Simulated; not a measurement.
# Phonon-limited resistivity of AlCd in the L11 ordering

How good a conductor is AlCd in the L11 ordering when only phonons scatter, and how much computing does the answer need?

Method: DFT PBEsol, scalar-relativistic, plane waves, PAW.

The structure was built from a prototype and need not be the compound's stable phase.

**1. Starting point**

The structure is trigonal, space group R-3m (No. 166). The conventional cell has a = 3.001 Å, b = 3.001 Å, c = 14.702 Å, α = 90.00°, β = 90.00°, γ = 120.00°. Al has 6 Cd at 3.00 Å and 6 Al at 3.00 Å nearest. Nearest to Cd lie 6 Al at 3.00 Å and 6 Cd at 3.00 Å. Farther neighbours are not listed.

**2. Relaxing cell and atoms**

Lattice constant and positions set the bands and the force constants, so the cell is relaxed first.

The input, input.yaml:

```yaml
crystal:
  lattice:
    - [4.24396, 2.12198, 2.12198]
    - [2.12198, 4.24396, 2.12198]
    - [2.12198, 2.12198, 4.24396]
  atoms:
    - { symbol: Al, position: [0.0, 0.0, 0.0] }
    - { symbol: Cd, position: [0.5, 0.5, 0.5] }
kpoints:
  mp_grid: { grid: [12, 12, 12] }
hamiltonian:
  xc: pbesol
scf:
  occupations: { method: gaussian, width: 0.1 }
output:
  forces: true
  stress: true
  eigenvalues: true
relax:
  adjacent_minimum: "off"
  f_tol: 0.005
  max_steps: 80
  cell: { stress_tol: 0.05 }
```

Command:

```sh
dft run input.yaml --threads 4 --pin off --max-ram 8192MiB --backend cpu --events-out ev --progress --plain --runs-dir out
```

Numbers of over 12 decimals in the logs are rounded to 6 here.

Output:

```text
basis.fft_grid_basis auto: the FFT boxes are laid along the combinations [[1, 0, -1], [0, 1, -1], [0, 0, 1]] of the cell's own vectors, 3.001, 3.001 and 5.198 Å long. The dense box has 24×24×36 points. Along the cell's own vectors, as sized, it would have 36×36×36, 2.25 times as many. Of the 12 symmetry operations that the crystal satisfies within crystal.symmetry.tolerance (time reversal apart; of a slab, those that [...]
Engine: dft, aarch64-unknown-linux-gnu
Pseudopotentials: kind: paw
Pseudopotential: Al, paw, valence charge 3, recommended cutoff 420 eV (normal), Al.paw
Pseudopotential: Cd, paw, valence charge 20, recommended cutoff 420 eV (normal), Cd.paw
Functional definition: PBEsol
  exchange = pbesol_x
  correlation = pbesol_c
Crystal: 2 atoms, lattice volume = 38.219 Å³
Basis set: ecut = 420 eV, 707 PW (Γ), FFT grids on a1−a3, a2−a3, a3, exchange–correlation on 48×48×72 points (8 copies of the dense FFT grid, shifted against one another)
Bands: 16, of which v1, the nominal top of the filled ones, is band 12 counted from 1 (11 counted from 0)
Symmetry: 12 space group operations
Space group: R-3m (ITA 166), of the structure as read, at distance tolerance 3.4e-5 Å
k-points: 189 of 1728
Non-local potential: Al, projectors of the file, l = 0: 2, l = 1: 2, l = 2: 1
Non-local potential: Cd, projectors of the file, l = 0: 3, l = 1: 2, l = 2: 2, l = 3: 1
PAW form: soft (Blöchl's): semilocal exchange-correlation on the pseudo side does not see the compensation charge
PAW frozen core: Al, regenerated for the run's functional, and the local potential with it (the file was generated under x = pbe(κ = 0.804, μ = 0.219515), c = pbe(β = 0.066725))
PAW frozen core: Cd, regenerated for the run's functional, and the local potential with it (the file was generated under x = pbe(κ = 0.804, μ = 0.219515), c = pbe(β = 0.066725))
PAW one-centre angular grid: Al, 110 points (default); XC on 64 Gauss nodes
PAW one-centre angular grid: Cd, 590 points (default); XC on 64 Gauss nodes
Initial density: superposition of atomic densities (neutral atoms: chi_scale 0, normalization atom), corrected by the library's trained network
Initial wavefunctions: pseudopotential atomic-orbital guess
Functional: x = pbesol(κ = 0.804, μ = 0.123457), c = pbesol(β = 0.046)
SCF iter   1: F=—  HF=-8708.393356 eV  |F-HF|=—  |Δ(HF+E_count)|=         —  Δρ=4.97e-3  dr2=1.04e-2  ethr=1.77e-3  ⟨swp⟩=4.9  Hψ=13856  notcnv=0
preconditioner: auto → none  [metal: Δε(μ)=0.044 eV  Ē_g=12.363 eV  σ=0.100 eV  W_gap=0.23  n_scr=8 (ndim 8)  ℏωp=23.3 eV  f_vac=0.000  D(μ)=0.66/eV (n_scr^D=2)  sad-step TF]
SCF iter   2: F=—  HF=-8708.391085 eV  |F-HF|=—  |Δ(HF+E_count)|=   2.27e-3  Δρ=1.93e-3  dr2=3.24e-3  ethr=4.53e-5  ⟨swp⟩=2.1  Hψ=5924  notcnv=0
SCF iter   3: F=—  HF=-8708.390586 eV  |F-HF|=—  |Δ(HF+E_count)|=   4.99e-4  Δρ=1.30e-3  dr2=1.89e-3  ethr=1.41e-5  ⟨swp⟩=1.9  Hψ=3271  notcnv=0
SCF iter   4: F=—  HF=-8708.390034 eV  |F-HF|=—  |Δ(HF+E_count)|=   5.52e-4  Δρ=3.09e-4  dr2=2.34e-5  ethr=8.22e-6  ⟨swp⟩=2.7  Hψ=4220  notcnv=0
SCF iter   5: F=—  HF=-8708.390039 eV  |F-HF|=—  |Δ(HF+E_count)|=   4.83e-6  Δρ=3.53e-5  dr2=3.28e-7  ethr=1.02e-7  ⟨swp⟩=2.4  Hψ=4749  notcnv=0
SCF iter   6: F=-8708.390039 eV  HF=-8708.390039 eV  |F-HF|=1.59e-9  |Δ(HF+E_count)|=   5.99e-8  Δρ=3.97e-6  dr2=2.90e-9  ethr=4.35e-10  ⟨swp⟩=6.0  Hψ=12249  notcnv=0
SCF 1 converged in 6 iterations: F = -8708.390039 eV  dr2 = 2.90e-9
  greatest PAW one-centre occupation: 1.000 electrons in one spin orbital (limit 2), on the Cd atom at site 1 (counted from 0), in its partial waves of l = 0
relax step   1: F+E_penalty+E_count = -8708.39003888 eV  Δ(F+E_penalty+E_count) = +0.000e0 eV  max|allowed force component| = 2.377e-28 eV/Å  Δτ_max = 0.0000 Å  P = -0.645 GPa  Ω = 38.219 Å³  (6 SCF iters, dr2 threshold 1.00e-7 eV, accepted)
Crystal: 2 atoms, lattice volume = 37.689 Å³
Basis set: ecut = 420 eV, 713 PW (Γ), FFT grids on a1−a3, a2−a3, a3, exchange–correlation on 48×48×72 points (8 copies of the dense FFT grid, shifted against one another)
Initial density: handed on by an earlier stage of this run
Initial wavefunctions: those handed on with the density
iter 1 solved again at ethr=7.53e-6 eV; its pass at ethr=3.10e-3 eV (dr2=1.73e-3 eV) is discarded
SCF iter   1: F=—  HF=-8708.401495 eV  |F-HF|=—  |Δ(HF+E_count)|=         —  Δρ=1.52e-3  dr2=1.72e-3  ethr=7.53e-6  ⟨swp⟩=1.0  Hψ=18235  notcnv=0
preconditioner: auto → none  [metal: Δε(μ)=0.084 eV  Ē_g=12.468 eV  σ=0.100 eV  W_gap=0.41  n_scr=8 (ndim 8)  ℏωp=23.4 eV  f_vac=0.000  D(μ)=0.61/eV (n_scr^D=2)]
SCF iter   2: F=—  HF=-8708.401145 eV  |F-HF|=—  |Δ(HF+E_count)|=   3.50e-4  Δρ=8.42e-4  dr2=4.81e-4  ethr=7.50e-6  ⟨swp⟩=2.6  Hψ=4344  notcnv=0
SCF iter   3: F=—  HF=-8708.401017 eV  |F-HF|=—  |Δ(HF+E_count)|=   1.28e-4  Δρ=3.49e-4  dr2=5.43e-5  ethr=2.09e-6  ⟨swp⟩=2.4  Hψ=4293  notcnv=0
SCF iter   4: F=—  HF=-8708.401000 eV  |F-HF|=—  |Δ(HF+E_count)|=   1.70e-5  Δρ=8.98e-5  dr2=2.99e-6  ethr=2.36e-7  ⟨swp⟩=1.6  Hψ=3636  notcnv=0
SCF iter   5: F=-8708.400999 eV  HF=-8708.400999 eV  |F-HF|=3.53e-10  |Δ(HF+E_count)|=   7.16e-7  Δρ=2.01e-5  dr2=7.24e-8  ethr=8.70e-10  ⟨swp⟩=3.3  Hψ=11440  notcnv=0
SCF 2 converged in 5 iterations: F = -8708.400999 eV  dr2 = 7.24e-8
relax step   2: F+E_penalty+E_count = -8708.40099918 eV  Δ(F+E_penalty+E_count) = -1.096e-2 eV  max|allowed force component| = 3.944e-29 eV/Å  Δτ_max = 0.0000 Å  P = +0.348 GPa  Ω = 37.689 Å³  energy of the carried Pulay correction = +1.332e-4 eV  (5 SCF iters, dr2 threshold 2.00e-7 eV, accepted)
Crystal: 2 atoms, lattice volume = 38.337 Å³
Basis set: ecut = 420 eV, 743 PW (Γ), FFT grids on a1−a3, a2−a3, a3, exchange–correlation on 48×48×72 points (8 copies of the dense FFT grid, shifted against one another)
iter 1 solved again at ethr=1.50e-5 eV; its pass at ethr=3.10e-3 eV (dr2=3.45e-3 eV) is discarded
SCF iter   1: F=—  HF=-8708.411566 eV  |F-HF|=—  |Δ(HF+E_count)|=         —  Δρ=2.67e-3  dr2=3.55e-3  ethr=1.50e-5  ⟨swp⟩=2.2  Hψ=19944  notcnv=0
preconditioner: auto → none  [metal: Δε(μ)=0.006 eV  Ē_g=12.509 eV  σ=0.100 eV  W_gap=0.03  n_scr=4 (ndim 8)  ℏωp=23.2 eV  f_vac=0.000  D(μ)=0.61/eV (n_scr^D=2)]
SCF iter   2: F=—  HF=-8708.410732 eV  |F-HF|=—  |Δ(HF+E_count)|=   8.34e-4  Δρ=1.29e-3  dr2=7.36e-4  ethr=1.50e-5  ⟨swp⟩=2.1  Hψ=4278  notcnv=0
SCF iter   3: F=—  HF=-8708.410596 eV  |F-HF|=—  |Δ(HF+E_count)|=   1.35e-4  Δρ=5.75e-4  dr2=2.43e-4  ethr=3.20e-6  ⟨swp⟩=2.1  Hψ=4460  notcnv=0
SCF iter   4: F=—  HF=-8708.410530 eV  |F-HF|=—  |Δ(HF+E_count)|=   6.65e-5  Δρ=9.13e-5  dr2=2.40e-6  ethr=1.06e-6  ⟨swp⟩=2.6  Hψ=4187  notcnv=0
SCF iter   5: F=—  HF=-8708.410532 eV  |F-HF|=—  |Δ(HF+E_count)|=   2.08e-6  Δρ=3.68e-5  dr2=2.72e-7  ethr=1.04e-8  ⟨swp⟩=1.8  Hψ=3400  notcnv=0
SCF iter   6: F=-8708.410532 eV  HF=-8708.410532 eV  |F-HF|=2.26e-10  |Δ(HF+E_count)|=   2.72e-8  Δρ=2.69e-6  dr2=1.11e-9  ethr=8.70e-10  ⟨swp⟩=4.8  Hψ=12137  notcnv=0
SCF 3 converged in 6 iterations: F = -8708.410532 eV  dr2 = 1.11e-9
relax step   3: F+E_penalty+E_count = -8708.41053169 eV  Δ(F+E_penalty+E_count) = -9.533e-3 eV  max|allowed force component| = 1.107e-28 eV/Å  Δτ_max = 0.0000 Å  P = -0.443 GPa  Ω = 38.337 Å³  energy of the carried Pulay correction = -5.964e-5 eV  (6 SCF iters, dr2 threshold 2.00e-7 eV, accepted)
[...]
relax step   4: F+E_penalty+E_count = -8708.41119792 eV  Δ(F+E_penalty+E_count) = -6.662e-4 eV  max|allowed force component| = 6.056e-28 eV/Å  Δτ_max = 0.0000 Å  P = +0.022 GPa  Ω = 38.021 Å³  energy of the carried Pulay correction = +2.772e-5 eV  (4 SCF iters, dr2 threshold 2.00e-7 eV, accepted)
[...]
relax step   5: F+E_penalty+E_count = -8708.41122672 eV  Δ(F+E_penalty+E_count) = -2.880e-5 eV  max|allowed force component| = 4.702e-28 eV/Å  Δτ_max = 0.0000 Å  P = +0.034 GPa  Ω = 38.031 Å³  energy of the carried Pulay correction = +2.404e-5 eV  (4 SCF iters, dr2 threshold 3.39e-8 eV, accepted)
Basis set: ecut = 420 eV, 743 PW (Γ), FFT grids on a1−a3, a2−a3, a3, exchange–correlation on 40×40×80 points (8 copies of the dense FFT grid, shifted against one another)
Initial wavefunctions: pseudopotential atomic-orbital guess (no wavefunctions were taken with the density)
iter 1 solved again at ethr=3.34e-9 eV; its pass at ethr=3.10e-3 eV (dr2=7.69e-7 eV) is discarded
SCF iter   1: F=—  HF=-8708.411312 eV  |F-HF|=—  |Δ(HF+E_count)|=         —  Δρ=8.18e-5  dr2=3.83e-7  ethr=3.34e-9  ⟨swp⟩=3.7  Hψ=22545  notcnv=0
SCF iter   2: F=—  HF=-8708.411297 eV  |F-HF|=—  |Δ(HF+E_count)|=   1.46e-5  Δρ=3.88e-5  dr2=8.23e-8  ethr=1.66e-9  ⟨swp⟩=2.5  Hψ=5079  notcnv=0
SCF iter   3: F=—  HF=-8708.411297 eV  |F-HF|=—  |Δ(HF+E_count)|=   1.23e-7  Δρ=8.81e-6  dr2=2.16e-8  ethr=3.58e-10  ⟨swp⟩=2.2  Hψ=4836  notcnv=0
SCF iter   4: F=—  HF=-8708.411297 eV  |F-HF|=—  |Δ(HF+E_count)|=   4.61e-9  Δρ=2.01e-6  dr2=1.18e-9  ethr=9.39e-11  ⟨swp⟩=2.2  Hψ=4832  notcnv=0
SCF iter   5: F=—  HF=-8708.411297 eV  |F-HF|=—  |Δ(HF+E_count)|=  1.35e-10  Δρ=9.64e-7  dr2=7.36e-11  ethr=5.15e-12  ⟨swp⟩=1.8  Hψ=3254  notcnv=0
SCF iter   6: F=-8708.411297 eV  HF=-8708.411297 eV  |F-HF|=0.00e0  |Δ(HF+E_count)|=  1.49e-10  Δρ=1.19e-7  dr2=1.89e-12  ethr=1.00e-12  ⟨swp⟩=4.9  Hψ=10709  notcnv=0
SCF 6 converged in 6 iterations: F = -8708.411297 eV  dr2 = 1.89e-12
relax step   6: F+E_penalty+E_count = -8708.41129738 eV  Δ(F+E_penalty+E_count) = -7.066e-5 eV  max|allowed force component| = 2.714e-28 eV/Å  Δτ_max = 0.0000 Å  P = +0.040 GPa  Ω = 38.031 Å³  stress off target by 4.73e-2 GPa  SCF on the basis re-selected at this cell (its energy is not comparable with the rows above)  (6 SCF iters)
basis re-selected at this cell: Δ(F+E_penalty+E_count) = -7.066e-5 eV, ΔP = +0.005 GPa vs the last step (what re-selecting the basis moved, of the pressure what is left beyond the Pulay correction that the steps carried, after the strain that the cell walked since its last selection, with what the two solves' SCF thresholds leave and, on support functions, any second-order correction that the steps lacked; it is no measure of the basis error at this ecutwfc). The dense FFT grid was sized anew with the basis: this SCF ran on 20×20×40 points, the steps before it on 24×24×36, so part of this shift can come from that change (see relax.cell in the input reference). [rest of the remark cut]
SCF converged after 6 iterations
Free energy (F): -8708.411297 eV
Harris-Foulkes:  -8708.411297 eV  (|F-HF|=0.00e0)
Internal energy: -8708.408146 eV  (E = F + TS)
E sigma→0 (E₀):  -8708.409722 eV
Entropy (-TS):   -0.003152 eV (-1.576 meV/atom)
Fermi energy:    11.813764 eV
--- Per-component energies (eV) ---
  E_band       = -431.444526
  E_kinetic    = 526.867707
  E_local      = -4162.542908  (includes V_loc(G=0)·N_el)
  E_nonlocal   = 45.326023
  E_hartree    = 1974.974214
  E_xc         = -215.282647
  E_vxc        = -250.810290  (∫ρ·V_xc dr)
  E_paw        = -4466.629345  (= ΣΔE_a)
  E_vpaw       = -540.233464  (= ΣTr[D̂ρ^β])
  E_aug_tail   = 0.000010  (compensation charges beyond the density's cutoff)
  E_ewald      = -2411.482300
  E_core_change = 0.361099  (= ΣΔE_core)
  E_smearing   = -0.003152  (= −TS)
  E_closure    = 0.000000  (closes the sum)
  Σ components = -8708.411297   (vs F -8708.411297, Δ=0.00e0)
--- Forces (eV/Å), atoms counted from 1 ---
  atom   1  Al     0.00000000    -0.00000000     0.00000000
  atom   2  Cd     0.00000000     0.00000000    -0.00000000
  max |Σ_I F_I| component: 5.34e-28 eV/Å
--- Stress (GPa, compression-positive) ---
        0.039508       0.003883       0.003883
        0.003883       0.039508       0.003883
        0.003883       0.003883       0.039508
  P = ⅓ Tr σ = 0.0395 GPa (0.395 kbar)
--- Band table (eV; the first three rows and the last of 189) ---
  k-point 0: bands = [... 8 lower, 3.1663, 3.1663, 7.8320, 8.0971, 23.4543, 23.4668, 23.4668, 24.0286]
  k-point 1: bands = [... 8 lower, 3.0711, 3.1529, 7.8089, 8.4866, 21.1501, 22.3438, 23.1476, 23.7833]
  k-point 2: bands = [... 8 lower, 2.8466, 3.1165, 8.0228, 9.3356, 18.2613, 21.2014, 22.0159, 22.2249]
  k-point 188: bands = [... 8 lower, 3.1679, 3.1679, 3.7042, 14.5828, 15.6811, 23.6450, 23.6450, 23.7753]
--- Relaxed structure (5 steps of the walk, 5 accepted, 1 SCFs on fresh bases) ---
  F+E_penalty+E_count = -8708.41129738 eV   max|allowed force component| = 2.714e-28 eV/Å   (the final SCF, on the basis selected at the relaxed cell)
  cell:  # Å, volume = 38.0314 Å³
    - [4.357624, 2.296250, 2.296250]
    - [2.296250, 4.357624, 2.296250]
    - [2.296250, 2.296250, 4.357624]
  atoms:
    - { symbol: Al, position: [0, 0, 0] }
    - { symbol: Cd, position: [0.500000, 0.500000, 0.500000] }
```

Run time: 7.2 s. Hardware: 4 threads of Arm Neoverse V2, shared host; peak memory 0.42 GiB.

The steps of the relaxation:

```csv
step,energy less that of the first step (eV),largest force component (eV/Å),pressure (GPa),volume (Å³)
1,0.0000,0.0000,-0.64,38.22
2,-0.0110,0.0000,0.35,37.69
3,-0.0205,0.0000,-0.44,38.34
4,-0.0212,0.0000,0.02,38.02
5,-0.0212,0.0000,0.03,38.03
6*,-0.0213,0.0000,0.04,38.03
```

Relaxation steps marked * repeat the geometry before them on a plane-wave basis chosen anew for their cell, so energy and pressure can jump there.

Forces are held to the 12 operations that the run works with; a distortion that breaks them can't arise in this run.

| conventional cell, symmetrised | before | after | change |
| --- | --- | --- | --- |
| a (Å) | 3.001 | 2.915 | -2.9 % |
| b (Å) | 3.001 | 2.915 | -2.9 % |
| c (Å) | 14.702 | 15.502 | +5.4 % |
| volume (Å³/atom) | 19.11 | 19.02 | -0.5 % |

Final coordinates:

```xyz
2
Lattice="4.3576 2.2963 2.2963 2.2963 4.3576 2.2963 2.2963 2.2963 4.3576" Properties=species:S:1:pos:R:3 pbc="T T T"
Al    0.0000    0.0000    0.0000
Cd    4.4751    4.4751    4.4751
```

Numbers from this step:

```yaml
pressure: 0.03951 GPa
volume_per_atom: 19.02 Å³
metallic_on_mesh: yes
gap_on_the_k_mesh: 0 eV
```

The largest force is now zero by symmetry and the largest stress component 0.040 GPa.

**3. Relaxing tightly for phonons**

No force is left; the cell is relaxed once more with another smearing and tight thresholds.

input.yaml, the sections that differ from step 2:

```yaml
crystal:
  lattice:
    - [4.3576241442, 2.2962500874, 2.2962500874]
    - [2.2962500874, 4.3576241442, 2.2962500874]
    - [2.2962500874, 2.2962500874, 4.3576241442]
  atoms:
    - { symbol: Al, position: [0.0, 0.0, 0.0] }
    - { symbol: Cd, position: [0.5, 0.5, 0.5] }
scf:
  occupations: { method: methfessel_paxton, width: 0.2 }
relax:
  adjacent_minimum: "off"
  f_tol: 0.001
  max_steps: 60
  cell: { stress_tol: 0.01 }
# kpoints, hamiltonian, output: as in step 2
```

Output:

```text
[the first part of the log is left out]
  E_xc         = -215.276884
  E_vxc        = -250.802774  (∫ρ·V_xc dr)
  E_paw        = -4466.630076  (= ΣΔE_a)
  E_vpaw       = -540.235555  (= ΣTr[D̂ρ^β])
  E_aug_tail   = 0.000010  (compensation charges beyond the density's cutoff)
  E_ewald      = -2411.702291
  E_core_change = 0.361099  (= ΣΔE_core)
  E_smearing   = 0.000773  (= −TS)
  E_closure    = -0.000000  (closes the sum)
  Σ components = -8708.409881   (vs F -8708.409881, Δ=0.00e0)
[...]
--- Stress (GPa, compression-positive) ---
       -0.001883      -0.001355      -0.001355
       -0.001355      -0.001883      -0.001355
       -0.001355      -0.001355      -0.001883
  P = ⅓ Tr σ = -0.0019 GPa (-0.019 kbar)
--- Band table (eV; the first three rows and the last of 189) ---
[...]
--- Relaxed structure (3 steps of the walk, 3 accepted, 1 SCFs on fresh bases) ---
[...]
cell:  # Å, volume = 38.0442 Å³
    - [4.357405, 2.295483, 2.295483]
    - [2.295483, 4.357405, 2.295483]
    - [2.295483, 2.295483, 4.357405]
  atoms:
    - { symbol: Al, position: [0, 0, 0] }
    - { symbol: Cd, position: [0.500000, 0.500000, 0.500000] }
```

Elapsed: 4.6 s, on 4 threads; peak memory 0.41 GiB.

Little changed from the start: no atom moved by 0.005 Å and no cell edge by 0.1 %.

This step gave:

| Item | Value |
| --- | --- |
| pressure | -0.001883 GPa |

The largest force is now zero by symmetry and the largest stress component 0.0019 GPa, small enough for phonons.

(Continued in part 2 of 3.)

[Logs are printed without paths, hosts, clocks, repeated set-up lines and the standing remarks that a program may print on its own settings, such as how far it seeks lower states.]

[Hosts, paths, dates, database ids (printed as entryN), source tags and the programs' standing remarks are cut or masked in the printed files.]
